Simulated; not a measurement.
# Simulated STM of Rh(110)-(1x2)-Pb surface alloy, part 2 of 3

Aim: Tersoff-Hamann images and vacuum spectra of Rh(110)-(1x2)-Pb surface alloy.

Plane-wave DFT, PBE, built-in PAW (the session's first sound run).

So far, work function, upper face (eV): step 2 (relaxation) 4.08.

**3. Band densities for the images**

This step: plane-wave DFT, PBE, built-in PAW; Tersoff-Hamann images.

In the Tersoff-Hamann model the current follows the density of the states between the Fermi level and the bias, at the tip's place. That density is a faint tail, so the mesh is dense, empty bands are added and converged tightly, and narrow windows give the spectrum.

The input, input.yaml:

```yaml
crystal:
  lattice:
    - [7.6, 0.0, 0.0]
    - [0.0, 2.6870057685, 0.0]
    - [0.0, 0.0, 22.738011537]
  atoms:
    - { symbol: Rh, position: [0.0, 0.0, 0.3738233656] }
    - { symbol: Rh, position: [0.5, 0.0, 0.3738233656] }
    - { symbol: Rh, position: [0.25, 0.5, 0.4329095738] }
    - { symbol: Rh, position: [0.75, 0.5, 0.4329095738] }
    - { symbol: Rh, position: [0.0, 0.0, 0.4895118888] }
    - { symbol: Rh, position: [0.5, 0.0, 0.490797697] }
    - { symbol: Rh, position: [0.2513046213, 0.5, 0.5537132743] }
    - { symbol: Rh, position: [0.7486953787, 0.5, 0.5537132743] }
    - { symbol: Rh, position: [0.0, 0.0, 0.6060171354] }
    - { symbol: Pb, position: [0.5, 0.0, 0.6319479497] }
kpoints:
  mp_grid: { grid: [8, 22, 1] }
hamiltonian:
  xc: pbe
scf:
  occupations: { method: fermi_dirac, width: 0.05 }
  convergence: { dr2_threshold: 1.0e-09 }
  n_extra_bands: 22
efield:
  axis: 3
  dipole_correction: true
  ramp_position: 0.97
  ramp_width: 0.06
output:
  band_densities:
    - { e_range: [-0.2, 0] }
    - { e_range: [-0.7, 0] }
    - { e_range: [-1.5, 0] }
    - { e_range: [0, 0.2] }
    - { e_range: [0, 0.7] }
    - { e_range: [0, 1.5] }
    - { e_range: [-2.0, -1.8] }
    - { e_range: [-1.8, -1.6] }
    - { e_range: [-1.6, -1.4] }
    - { e_range: [-1.4, -1.2] }
    - { e_range: [-1.2, -1.0] }
    - { e_range: [-1.0, -0.8] }
    - { e_range: [-0.8, -0.6] }
    - { e_range: [-0.6, -0.4] }
    - { e_range: [-0.4, -0.2] }
    - { e_range: [0.2, 0.4] }
    - { e_range: [0.4, 0.6] }
    - { e_range: [0.6, 0.8] }
    - { e_range: [0.8, 1.0] }
    - { e_range: [1.0, 1.2] }
    - { e_range: [1.2, 1.4] }
    - { e_range: [1.4, 1.6] }
    - { e_range: [1.6, 1.8] }
    - { e_range: [1.8, 2.0] }
  band_residual_tolerance: 0.0001
  dos: { projected: true, e_range: [-5, 4] }
  write_potential: true
  write_density: true
  volumetric_format: npy
```

Command:

```bash
> dft run input.yaml --threads 4 --pin off --max-ram 6144MiB --backend cpu --events-out ev --progress --plain --runs-dir out
```

Numbers of over 12 decimals in the logs are rounded to 6 here.

The log of the run:

```text
[...]
Crystal: 10 atoms, lattice volume = 464.338 Å³
Basis set: ecut = 420 eV, 9119 PW (Γ)
Bands: 106, of which v1, the nominal top of the filled ones, is band 84 counted from 1 (83 counted from 0)
Symmetry: 4 space group operations
[...]
k-points: 60 of 176
[...]
SCF iter   1: F=—  HF=-69527.027167 eV  |F-HF|=—  |Δ(HF+E_count)|=         —  Δρ=1.35e-2  dr2=6.52e0  ethr=1.77e-3  p=0.082 e·Å  D=3.18e-2 V/Å  ΔV_dip=-0.72 eV  dr2_dipole=2.00e0  V_vac-E_F(+/−)=3.77/4.49 eV  ⟨swp⟩=8.0  Hψ=29351  notcnv=0  defer=282
[...]
SCF iter  11: F=-69526.936513 eV  HF=-69526.936513 eV  |F-HF|=2.47e-9  |Δ(HF+E_count)|=   3.14e-8  Δρ=2.58e-7  dr2=5.60e-10  ethr=1.00e-12  p=0.053 e·Å  D=2.07e-2 V/Å  ΔV_dip=-0.47 eV  dr2_dipole=3.85e-11  V_vac-E_F(+/−)=4.08/4.55 eV  ⟨swp⟩=19.2  Hψ=29309  notcnv=0
SCF 1 converged in 11 iterations: F = -69526.936513 eV  dr2 = 5.60e-10
[...]
SCF converged after 11 iterations
Free energy (F): -69526.936513 eV
[...]
Internal energy: -69526.800184 eV  (E = F + TS)
E sigma→0 (E₀):  -69526.868348 eV
Entropy (-TS):   -0.136329 eV (-13.633 meV/atom)
Fermi energy:    3.733669 eV
Dipole field:    D = 0.020718 V/Å  (p = 0.053165 e·Å, saw-weighted, corrected)
Work function:   Φ+ = 4.0815 eV   Φ− = 4.5526 eV
[...]
--- Band table (eV; the first three rows and the last of 60) ---
  k-point 0: bands = [... 80 lower, 3.1236, 3.5826, 3.5924, 3.6113, 3.7791, 3.8790, 3.9231, 4.0466, ... 18 higher]
  k-point 1: bands = [... 80 lower, 3.2422, 3.5174, 3.5210, 3.5527, 3.6943, 3.7953, 3.8955, 3.9574, ... 18 higher]
  k-point 2: bands = [... 80 lower, 3.1985, 3.3022, 3.4351, 3.4653, 3.6046, 3.6865, 3.8182, 3.8388, ... 18 higher]
  k-point 59: bands = [... 80 lower, 3.8501, 3.9735, 4.1601, 4.2841, 4.4356, 4.5070, 4.5272, 4.6239, ... 18 higher]
--- Band densities, each state counted as filled ---
  window                                       electrons  max residual (eV)  cut levels
  e_range: [-0.2, 0]                            3.761364             4.9e-6           0
  e_range: [-0.7, 0]                           12.034091             4.9e-6           0
  e_range: [-1.5, 0]                           24.420455             4.9e-6           0
  e_range: [0, 0.2]                             3.318182             4.6e-5           0
  e_range: [0, 0.7]                            11.397727             4.9e-5           0
  e_range: [0, 1.5]                            15.670455             4.9e-5           0
  e_range: [-2, -1.8]                           3.215909             2.4e-6           0
  e_range: [-1.8, -1.6]                         2.193182             2.5e-6           0
  e_range: [-1.6, -1.4]                         3.147727             2.3e-6           0
  e_range: [-1.4, -1.2]                         2.806818             2.2e-6           0
  e_range: [-1.2, -1]                           3.022727             2.3e-6           0
  e_range: [-1, -0.8]                           3.170455             2.4e-6           0
  e_range: [-0.8, -0.6]                         3.272727             2.6e-6           0
  e_range: [-0.6, -0.4]                         3.318182             2.8e-6           0
  e_range: [-0.4, -0.2]                         3.409091             2.8e-6           0
  e_range: [0.2, 0.4]                           3.250000             4.8e-5           0
  e_range: [0.4, 0.6]                           3.068182             4.9e-5           0
  e_range: [0.6, 0.8]                           3.102273             4.0e-5           0
  e_range: [0.8, 1]                             1.113636             4.8e-5           0
  e_range: [1, 1.2]                             0.670455             4.7e-5           0
  e_range: [1.2, 1.4]                           0.829545             3.3e-5           0
  e_range: [1.4, 1.6]                           0.636364             3.1e-5           0
  e_range: [1.6, 1.8]                           0.693182             3.4e-5           0
  e_range: [1.8, 2]                             0.511364             2.8e-5           0
```

It took 81 s on 4 threads of Intel Xeon Platinum 8488C (Sapphire Rapids), shared host; peak memory 3.3 GiB; 5.2 min of CPU time.

In the SCF lines HF is the Harris–Foulkes energy and dr2 the Hartree energy of the density residual, in eV; the loop may stop once dr2 is under the threshold and the program's other checks hold. Hψ counts applications of the Hamiltonian.

Numbers from this step:

| Quantity | Value |
| --- | --- |
| energy at zero smearing | -69526.8683 eV |
| work function, lower face | 4.553 eV |
| dipole along the normal | 0.05316 e·Å |
| decay constant at -0.2 V | 1.134 Å⁻¹ |
| decay constant at -0.7 V | 1.146 Å⁻¹ |
| decay constant at -1.5 V | 1.181 Å⁻¹ |
| decay constant at +0.2 V | 1.087 Å⁻¹ |
| decay constant at +0.7 V | 1.038 Å⁻¹ |
| decay constant at +1.5 V | 0.9831 Å⁻¹ |
| step between the vacuum levels | -0.4711 eV |

Tip height over the top atom over a1 and a2. Constant current at the density 1.243e-04 e/Å^3, sample bias -0.2 V.

Ten even steps from '0' (1.96 Å) to '9' (2.95 Å):
```
111111124678999987642111111
111111124678999987642111111
111110124678999987642101111
111110124678999987642101111
111100023578899887532000111
111100013568899886531000111
111100013567888876531000111
111000013567888876531000011
111000013567888876531000011
111000013567888876531000011
111100013567888876531000111
111100013568899886531000111
111100023578899887532000111
111110124678999987642101111
111110124678999987642101111
111111124678999987642111111
111111124678999987642111111
111111124689999998642111111
```
Columns: a1 from 0 to 0.963; rows upwards: a2 from 0 to 0.944.

Tip height over the top atom over a1 and a2. Constant current at the density 4.417e-06 e/Å^3, sample bias -0.2 V.

Values in Å, 12 rows by 16 columns, each cell a mean:
```
3.61 3.62 3.66 3.78 3.94 4.09 4.22 4.28 4.30 4.26 4.17 4.03 3.87 3.72 3.64 3.61
3.61 3.62 3.66 3.77 3.93 4.08 4.21 4.28 4.30 4.26 4.16 4.03 3.87 3.72 3.64 3.61
3.61 3.62 3.66 3.77 3.92 4.08 4.20 4.27 4.29 4.25 4.15 4.02 3.86 3.71 3.64 3.61
3.61 3.62 3.66 3.76 3.92 4.07 4.19 4.26 4.28 4.24 4.15 4.01 3.85 3.71 3.64 3.61
3.61 3.62 3.65 3.76 3.91 4.06 4.19 4.26 4.27 4.23 4.14 4.00 3.84 3.70 3.64 3.61
3.61 3.62 3.65 3.76 3.91 4.06 4.18 4.25 4.27 4.23 4.14 4.00 3.84 3.70 3.63 3.61
3.61 3.62 3.65 3.76 3.91 4.06 4.19 4.26 4.27 4.23 4.14 4.00 3.84 3.70 3.64 3.61
3.61 3.62 3.66 3.76 3.91 4.06 4.19 4.26 4.28 4.24 4.14 4.01 3.85 3.71 3.64 3.61
3.61 3.62 3.66 3.77 3.92 4.07 4.20 4.27 4.29 4.25 4.15 4.02 3.86 3.71 3.64 3.61
3.61 3.62 3.66 3.77 3.93 4.08 4.21 4.28 4.29 4.26 4.16 4.02 3.86 3.71 3.64 3.61
3.61 3.62 3.66 3.78 3.93 4.09 4.22 4.28 4.30 4.26 4.17 4.03 3.87 3.72 3.64 3.61
3.61 3.62 3.67 3.78 3.94 4.09 4.22 4.29 4.30 4.26 4.17 4.03 3.87 3.72 3.64 3.61
```
Columns: a1 from 0 to 0.963; rows upwards: a2 from 0 to 0.944.

Tip height over the top atom over a1 and a2. Constant current at the density 1.782e-05 e/Å^3, sample bias -0.7 V.

Ten even steps from '_' (3.72 Å) to '@' (4.29 Å):
```
____________..--==**##%%@@@@@@@@%%##**==--..__________
____________..--==**##%%@@@@@@@@%%##**==--..__________
____________..--==**##%%@@@@@@@@%%##**==--..__________
____________..::==**##%%@@@@@@@@%%##**==::..__________
____________..::==**##%%@@@@@@@@%%##**==::..__________
____________..::==**##%%@@@@@@@@%%##**==::..__________
____________..::==++##%%@@@@@@@@%%##++==::..__________
____________..::==++##%%@@@@@@@@%%##++==::..__________
____________..::==++##%%@@@@@@@@%%##++==::..__________
____________..::==++##%%@@@@@@@@%%##++==::..__________
____________..::==++##%%@@@@@@@@%%##++==::..__________
____________..::==**##%%@@@@@@@@%%##**==::..__________
____________..::==**##%%@@@@@@@@%%##**==::..__________
____________..::==**##%%@@@@@@@@%%##**==::..__________
____________..--==**##%%@@@@@@@@%%##**==--..__________
____________..--==**##%%@@@@@@@@%%##**==--..__________
____________..--==**##%%@@@@@@@@%%##**==--..__________
____________..--==**##%%@@@@@@@@%%##**==--..__________
```
Columns: a1 from 0 to 0.963; rows upwards: a2 from 0 to 0.944.

Tip height over the top atom over a1 and a2. Constant current at the density 2.563e-05 e/Å^3, sample bias -1.5 V.

Ten even steps from '0' (3.72 Å) to '9' (4.29 Å):
```
000000134678999987643100000
000000134678999987643100000
000000134678999987643100000
000000124678999987642100000
000000124678999987642100000
000000124678999987642100000
000000124578999987542100000
000000124578999987542100000
000000124578899887542100000
000000124578999987542100000
000000124578999987542100000
000000124678999987642100000
000000124678999987642100000
000000124678999987642100000
000000134678999987643100000
000000134678999987643100000
000000134678999987643100000
000000134678999987643100000
```
Columns: a1 from 0 to 0.963; rows upwards: a2 from 0 to 0.944.

Density over a1 and a2. Constant height 4 Å over the top atom, sample bias -0.2 V.

Ten even steps from '0' (1.85 × 1e-6 e/Å³) to '9' (9.31 × 1e-6 e/Å³):
```
000000123568999986532100000
000000123568999986532100000
000000123567999976532100000
000000123467899876432100000
000000123467899876432100000
000000123467899876432100000
000000123467888876432100000
000000123457888875432100000
000000123457888875432100000
000000123457888875432100000
000000123467888876432100000
000000123467899876432100000
000000123467899876432100000
000000123467899876432100000
000000123567999976532100000
000000123568999986532100000
000000123568999986532100000
000000123568999986532100000
```
Columns: a1 from 0 to 0.963; rows upwards: a2 from 0 to 0.944.

Table of local density of states 4 A over the top atom by energy, zero at the Fermi level; values in e/(Å³ eV):

```tsv
energy (eV)	mean over the cell	over Pb (atom 10)	over Rh (atom 9)
-1.90	6.2e-6	1.6e-5	9.8e-7
-1.70	2.1e-6	5.3e-6	7.1e-7
-1.50	6.5e-6	1.5e-5	2.4e-6
-1.30	6.8e-6	1.5e-5	3.8e-6
-1.10	8.2e-6	1.9e-5	4.8e-6
-0.90	1.3e-5	3.1e-5	5.9e-6
-0.70	1.6e-5	3.0e-5	1.1e-5
-0.50	3.3e-5	6.7e-5	1.9e-5
-0.30	2.5e-5	4.8e-5	1.7e-5
-0.10	2.2e-5	4.7e-5	9.2e-6
0.10	2.2e-5	3.2e-5	1.7e-5
0.30	4.0e-5	4.6e-5	3.8e-5
0.50	4.3e-5	5.5e-5	4.7e-5
0.70	6.5e-5	1.3e-4	4.4e-5
0.90	6.1e-5	1.2e-4	3.2e-5
1.10	5.6e-5	1.1e-4	2.5e-5
1.30	1.0e-4	2.0e-4	3.7e-5
1.50	8.1e-5	1.5e-4	3.8e-5
1.70	1.1e-4	2.0e-4	4.2e-5
1.90	1.4e-4	2.3e-4	7.4e-5
```

States from 0 to 1.5 eV. Table of planar mean of the window's density by height over the top atom:

```tsv
height over the top atom (Å)	planar mean of the window's density (e/Å³)
1.50	0.00855
1.75	0.00566
2.00	0.00366
2.25	0.00233
2.50	0.00147
2.75	9.2e-4
3.00	5.8e-4
3.25	3.6e-4
3.50	2.2e-4
3.75	1.4e-4
4.00	8.3e-5
4.25	5.0e-5
4.50	3.1e-5
4.75	1.9e-5
5.00	1.1e-5
5.25	6.9e-6
5.50	4.2e-6
5.75	2.5e-6
6.00	1.5e-6
6.25	9.3e-7
6.50	5.7e-7
6.75	3.4e-7
```

Projected DOS per atom over height of the atomic layer and energy from the Fermi level. Layers: Rh2 Rh2 Rh2 Rh2 Rh Pb from below.

Values in states/eV, 22 rows by 6 columns, each cell a mean:
```
0.26 0.20 0.21 0.25 0.18 0.68
0.21 0.25 0.18 0.21 0.23 0.47
0.27 0.27 0.20 0.23 0.28 0.66
0.23 0.24 0.20 0.24 0.29 0.65
0.24 0.21 0.23 0.23 0.28 0.60
0.27 0.23 0.24 0.26 0.27 0.64
0.30 0.26 0.28 0.33 0.35 0.59
0.71 0.69 0.73 0.75 0.91 0.49
1.89 1.84 1.83 1.33 1.70 0.40
2.13 1.75 1.58 1.49 1.79 0.32
2.41 1.83 1.32 2.10 2.41 0.44
2.14 1.24 1.44 1.67 1.88 0.40
2.12 1.25 1.36 1.49 2.12 0.43
2.26 1.01 1.18 1.21 2.03 0.34
1.92 1.30 1.29 1.37 1.91 0.50
2.35 1.89 2.03 2.22 2.24 0.71
2.04 1.78 1.76 2.22 1.51 0.84
1.33 1.47 1.17 1.28 1.25 0.37
1.67 1.99 1.22 1.76 1.90 0.48
0.81 1.38 1.08 1.35 1.26 0.25
0.88 1.63 1.77 1.56 1.21 0.26
0.55 1.52 2.24 1.31 0.96 0.19
```
Columns: height of the atomic layer (Å) from 8.5 to 14.4 (not evenly spaced); rows upwards: energy from the Fermi level (eV) from -4.97 to 3.92.

Band density in the ca plane at fractional y = 0.000, with atoms of Rh and Pb within 0.2 Å of it.

Ten steps, logarithmic in the rise over the least value, from '0' (0.00 Å⁻³) to '9' (0.45 Å⁻³), each cell a mean:
```
00014688851146764115888641000000000000000000
00013566630035653114656642000000000000000000
00012333210012321001223321000000000000000000
00001111001100011110011110000000000000000000
00000111111110001111000000000000000000000000
00001111011110001111100000000000000000000000
00012332100111221000000001000000000000000000
00124555530024642110000111100000000000000000
00135788852146864311000111110000000000000000
00135899962268887421001111210000000000000000
00135899962257875421001111210000000000000000
00124677641125753210000111110000000000000000
00113443310013431100000011100000000000000000
00011221001101111111000000000000000000000000
00001111111110001111100000000000000000000000
00001111011100001111001100000000000000000000
00011222100001111100112221000000000000000000
00013455420024442102445531000000000000000000
00014677741146664114777742000000000000000000
00014689741146864114798531000000000000000000
```
Columns run along c (16.0 Å, from fractional 0.27 to 0.97 of the cell), rows up along a (7.6 Å). Atoms in or near the plane, at fractional coordinates: Rh at (0.37, 0.00), Rh at (0.37, 0.50), Rh at (0.49, 0.00), Rh at (0.49, 0.50), Rh at (0.61, 0.00), Pb at (0.63, 0.50).

Band density in the ca plane at fractional y = 0.000, with atoms of Rh and Pb within 0.2 Å of it.

Ten steps, logarithmic in the rise over the least value, from '0' (0.0 Å⁻³) to '9' (1.1 Å⁻³), each cell a mean:
```
00125799852257864126898753100000000000000000
00124677741136653114677642100000000000000000
00113444320123331101344421000000000000000000
00011221111111111111122211000000000000000000
00001111112111001111111110000000000000000000
00001111111111011111111100000000000000000000
00012333211112221111111111100000000000000000
00123566531124542111111122110000000000000000
00135789852146864321101112211000000000000000
00135799962268886421002222221000000000000000
00135799862257875321102222211000000000000000
00124677641135763211101122210000000000000000
00013444310113432111111111110000000000000000
00011222111111111111111111000000000000000000
00001111112111001111111100000000000000000000
00011111111111001111111110000000000000000000
00012332211112221111233321000000000000000000
00123566531134542113566532100000000000000000
00124788852146764125888742100000000000000000
00124799852257864226899753100000000000000000
```
Columns run along c (16.0 Å, from fractional 0.27 to 0.97 of the cell), rows up along a (7.6 Å). Atoms in or near the plane, at fractional coordinates: Rh at (0.37, 0.00), Rh at (0.37, 0.50), Rh at (0.49, 0.00), Rh at (0.49, 0.50), Rh at (0.61, 0.00), Pb at (0.63, 0.50).

Band density in the ca plane at fractional y = 0.000, with atoms of Rh and Pb within 0.2 Å of it.

Ten steps, logarithmic in the rise over the least value, from '0' (0.0 Å⁻³) to '9' (2.0 Å⁻³), each cell a mean:
```
00125799862257874236898753100000000000000000
00124677641146763124677642100000000000000000
00012444321123432112344321000000000000000000
00011222111111111111122211000000000000000000
00001111112221011221111110000000000000000000
00001111112221111222111110000000000000000000
00012233211122322111111111100000000000000000
00013566531135653211111122210000000000000000
00124788752146874311101122210000000000000000
00125799862268876321002122221000000000000000
00125799852257875321102222211000000000000000
00124677641136764211111122210000000000000000
00012344321123432211111122110000000000000000
00011222111221111222111111000000000000000000
00001111112221011222111100000000000000000000
00001111111211111221111110000000000000000000
00012333211122221111233221000000000000000000
00123566531135553113566532100000000000000000
00124788852147874225788742100000000000000000
00125799863257874236999753100000000000000000
```
Columns run along c (16.0 Å, from fractional 0.27 to 0.97 of the cell), rows up along a (7.6 Å). Atoms in or near the plane, at fractional coordinates: Rh at (0.37, 0.00), Rh at (0.37, 0.50), Rh at (0.49, 0.00), Rh at (0.49, 0.50), Rh at (0.61, 0.00), Pb at (0.63, 0.50).

By hand: a state at energy E under a flat barrier decays with κ = 0.512 √(barrier in eV) Å⁻¹. For the window at +0.2 V the mean barrier is 4.08 − (+0.10) = 3.98 eV, so κ = 1.02 Å⁻¹ for states at the zone centre; the fit gives 1.09 Å⁻¹. It is larger, as for states with momentum along the surface, which decay faster.

Over the biases and setpoints the corrugation runs from 0.29 to 1.0 Å.

(Continued in part 3 of 3.)

[Logs are printed without paths, hosts, clocks, repeated set-up lines and the standing remarks that a program may print on its own settings, such as how far it seeks lower states.]

[Hosts, paths, dates, database ids (printed as entryN), source tags and the programs' standing remarks are cut or masked in the printed files.]
